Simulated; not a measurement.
# Na3Y (built on the sites of a database entry of Li3Bi), mode at q = (0, -0.5, -0.5) of 14.7i cm⁻¹, pattern of space group no. 59: energy from the parent against largest atomic shift, fitted and tested on a withheld row

System: Na3Y (built on the sites of a database entry of Li3Bi), mode at q = (0, -0.5, -0.5) of 14.7i cm⁻¹, pattern of space group no. 59, 6 Na and 2 Y in the cell. Cell as run: a = 5.740, b = 5.740, c = 8.118 Å, angles 90.0, 90.0, 90.0°, 8 atoms. From the study “What Na3Y (built on the sites of a database entry of Li3Bi) distorts into”.

Method: DFT PBEsol, scalar-relativistic, plane waves, PAW. Settings shared by all rows: cutoff 420 eV, Methfessel-Paxton occupations, smearing width 0.15 eV. How so shallow a well moves with the k mesh was not tested. Each path keeps the symmetry of its pattern, so a lower phase may lie along a pattern not tried. The starting cell was built on a prototype and not taken from a measurement, so the phase need not exist.

Results; the value marked ? is withheld:

```
largest atomic shift (Å)  energy from the parent (meV/atom)
                       0                               0.00
                    0.04                              -0.02
                    0.08                              -0.06
                    0.14                              -0.16
                    0.22                                  ?
                    0.32                               0.19
                    0.45                               2.77
                     0.6                              11.28
```

Q: Fit the rows given and predict the energy from the parent at largest atomic shift = 0.22 Å.

**Law.** Measured from the parent, where it is zero, the energy is expanded in even powers of the amplitude, as for a mode whose two signs are alike. In symbols, E = c2 u² + c4 u⁴ + c6 u⁶, with energy from the parent in meV/atom.

**Fit.** Least squares on 6 rows gives c2 = -10.6872, c4 = 124.934 and c6 = -22.8056.

```
largest atomic shift (Å)  computed     fit  computed − fit
                    0.04     -0.02  -0.017          -0.003
                    0.08     -0.06  -0.063           0.003
                    0.14     -0.16  -0.162           0.002
                    0.32      0.19   0.191          -0.001
                    0.45      2.77   2.770           0.000
                     0.6     11.28  11.280           0.000
```

The quadratic term is negative, so the parent is unstable along this mode; the fit's minimum lies at u = 0.208 Å, 0.23 meV/atom down.

**Prediction.** At largest atomic shift = 0.22 Å the law predicts -0.227 meV/atom. The computed value is -0.23 meV/atom, within one unit of its last digit of the prediction. The row lies between fitted rows, so this is an interpolation. The miss is of the size of the rounding of the printed values.

Wall times in the study that this comes from, which may hold more runs than are used here (PBEsol, Na3Y, cutoff 420 eV), all on 4 threads of Arm Neoverse V1, shared host:

| run | atoms | k-mesh | q-mesh | runs | wall time |
| --- | --- | --- | --- | --- | --- |
| SCF | 4 | 4×4×4 | – | 1 | 0.58 s |
| cell relaxation | 4 | 8×8×8 | – | 2 | 3.8 to 5.3 s each |
| SCF | 4 | 8×8×8 | – | 1 | 2.6 s |
| DFPT phonons | 4 | 8×8×8 | – | 1 | 20 s |
| DFPT phonons | 4 | 8×8×8 | 2×2×2 | 1 | 1.7 min |
| SCF | 8 | 6×6×4 | – | 8 | 4 to 6.9 s each |

[Logs are printed without paths, hosts, clocks, repeated set-up lines and the standing remarks that a program may print on its own settings, such as how far it seeks lower states.]

[Hosts, paths, dates, database ids (printed as entryN), source tags and the programs' standing remarks are cut or masked in the printed files.]
